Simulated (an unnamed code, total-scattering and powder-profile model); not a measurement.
# What does this PDF say?

The sample is crystalline NiSn5. Simulated PDF in the usual small-box form: Gaussian pair peaks weighted by bi bj/⟨b⟩² (atomic numbers for X-rays), the baseline −4πρ₀r, resolution damping and a Fourier cut at Qmax. Settings: X-ray weights (bi = Z), Uiso Sn 0.0087, Ni 0.0107 Å², Qmax 20 Å⁻¹, Qdamp 0.06 Å⁻¹, Qbroad 0.017 Å⁻¹, δ₂ 2.5 Å², r up to 10.0 Å.

```text
 1.00  -0.52   1.20  -0.61   1.40  -0.73   1.60  -0.82
 1.80  -0.92   2.00  -1.05   2.20  -1.11   2.40  -1.14
 2.60  -0.34   2.80  -0.67   3.00   1.55   3.20   5.79
 3.40   1.66   3.60  -0.83   3.80  -1.73   4.00  -1.35
 4.20  -1.53   4.40  -0.80   4.60   0.58   4.80  -1.36
 5.00  -0.40   5.20   0.28   5.40   1.07   5.60   1.72
 5.80   0.24   6.00   2.27   6.20   0.59   6.40  -1.21
 6.60  -1.01   6.80  -1.94   7.00  -2.05   7.20  -0.60
 7.40   1.12   7.60   1.38   7.80   0.79   8.00  -0.27
 8.20  -0.34   8.40   1.65   8.60   1.08   8.80  -0.81
 9.00   0.64   9.20  -0.28   9.40  -2.20   9.60  -2.49
 9.80  -1.24  10.00   0.11
```
(pairs of r in Å and G in Å⁻²)

Q: Which pairs make the first peaks, at what distances and how many?

| maximum (Å) | G (Å⁻²) | heaviest pairs near it |
| --- | --- | --- |
| 2.66 | -0.2 | Sn–Ni 2.651 Å, 0.8 per Sn on average |
| 3.19 | 5.8 | Sn–Sn 3.164 to 3.191 Å, 6 per Sn on average |

Weights bi bj/⟨b⟩² an atom pair: Sn–Sn 1.16, Sn–Ni 0.65, Ni–Ni 0.37.

Further pairs under 3.3 Å, not among the heaviest above: Sn–Ni 3.012 Å, 0.8 per Sn.

Below the shortest distance G follows −4πρ₀r with ρ₀ = 0.0413 Å⁻³, a slope of -0.519 Å⁻³. The cut at Qmax adds ripples of period 2π/Qmax = 0.31 Å.

The structure:

Space group Cmmm (no. 65), a = 3.1910 Å, b = 17.8273 Å, c = 5.1105 Å.

| site | atom | x | y | z |
| --- | --- | --- | --- | --- |
| 4j | Sn | 1/2 | 0.1187 | 1/2 |
| 4i | Sn | 0 | 0.8270 | 0 |
| 2b | Sn | 1/2 | 0 | 0 |
| 2d | Ni | 0 | 0 | 1/2 |

A made-up structure: cell and coordinates come from a PBEsol relaxation of a made-up starting structure.

Cost of the run (unnamed code, cell relaxation, PBEsol, spin-polarised, NiSn5, 6 atoms, k-mesh 5×8×8, cutoff 420 eV): 9.6 min of wall time on 4 threads of Arm Neoverse V1, shared host.

[Logs are printed without paths, hosts, clocks, repeated set-up lines and the standing remarks that a program may print on its own settings, such as how far it seeks lower states.]

[A formula made up here can match a known compound.]
